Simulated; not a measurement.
Computed results, one entry a study.

**Ga2AsP (As on 50 % of the P sites, one arrangement): unfolded bands**

The structure is orthorhombic, space group Ima2 (No. 46). Conventional cell: a = 7.852 Å, b = 7.852 Å, c = 11.104 Å, α = 90.00°, β = 90.00°, γ = 90.00°. Nearest to Ga lie 1 P at 2.36 Å and 3 As at 2.42 Å. Nearest to Ga lie 3 P at 2.39 Å and 1 As at 2.45 Å. Nearest to Ga lie 2 P at 2.37 to 2.38 Å and 2 As at 2.43 Å. Nearest to As lie 4 Ga at 2.42 to 2.45 Å. Nearest to P lie 4 Ga at 2.36 to 2.39 Å. Nearest to As lie 4 Ga at 2.42 to 2.43 Å. It derives from GaP. Farther neighbours are not listed.

```yaml
method: DFT, LDA, plane-wave PAW, scalar-relativistic; PAW set soft_1
program: unnamed code
settings_of_one_run: cutoff 420 eV, 4×4×4 k-mesh, Fermi-Dirac occupations, smearing width 0.02 eV, photon energies (21.2, 150, 1486.7, 8047.8, 9251.7) eV, gaussian fwhm 0.6 eV, lorentzian fwhm at zero 0.2 eV, lorentzian slope 0.03 eV per eV, sample temperature 300 K, light linear, analyser angle 30 deg from the beam (unpolarised) or the polarisation (linear), emission gaussian fwhm 0.2 eV, DOS method Gaussian, spectral half width 0.05 eV, supercell matrix ([2, 0, 0], [0, 2, 0], [0, 0, 2]), primitive lattice ([0.0, 2.776, 2.776], [2.776, 0.0, 2.776], [2.776, 2.776, 0.0]) Å, paw, PAW set soft 1
cost: 2 runs, 1.9 min in all on 4 threads of Arm Neoverse V2, shared host (the runs of this entry)
notes: The structure was built from a prototype and need not be the compound’s stable phase. At 1486.7 eV the valence spectrum has its highest listed peaks within 13 eV at 2.2 eV (As 4p), 3.2 eV (mixed, As 4p leading), 6.5 eV (Ga 4s) and 10.6 eV (mixed, As 4s leading), and the deeper Ga 3d line at 14.8 eV is higher still (without the spin–orbit splitting that a measurement shows). Semilocal Kohn–Sham gaps are too small.
least_gap_of_the_main_run_on_its_meshes_and_path: 0.86 eV
valence_top_among_the_solved_points: 0.00 eV, weight 0.95 at (0.00, 0.00, 0.00) of the small cell's zone
conduction_bottom_among_the_solved_points: 0.86 eV, weight 0.91 at (0.00, 0.00, 0.00) of the small cell's zone
weight_of_the_stored_levels_near_the_edges_6_ev_each_way_at_most_held_by_levels_of_under_half_a_state: 27 %, in 9.9 levels a point
strongest_listed_peak_within_13_ev_of_the_zero_at_1486p7_ev: 10.6 eV binding, led by As 4s
strongest_listed_peak_within_13_ev_of_the_zero_at_21p2_ev: 2.2 eV binding, mostly As 4p
```

In Ga2AsP (As on 50 % of the P sites, one arrangement), 61 % of the unfolded weight of the stored levels near the edges (6 eV each way at most) lies in levels of weight 0.8 or more, which follow one band of the small cell, and 27 % in levels under 0.5; close or degenerate levels can share a band's weight without a visible splitting, and the cell has a gap of 0.86 eV. At 21.2 eV the valence spectrum has its highest listed peaks within 10.8 eV at 2.2 eV (As 4p) and 6.4 eV (As 4p).

[Logs are printed without paths, hosts, clocks, repeated set-up lines and the standing remarks that a program may print on its own settings, such as how far it seeks lower states.]

[Hosts, paths, dates, database ids (printed as entryN), source tags and the programs' standing remarks are cut or masked in the printed files.]

[Maps of the electrostatic potential energy from the program leave out the sawtooth potential of an applied field or a dipole correction, so their vacuum need not be flat; work functions include it.]
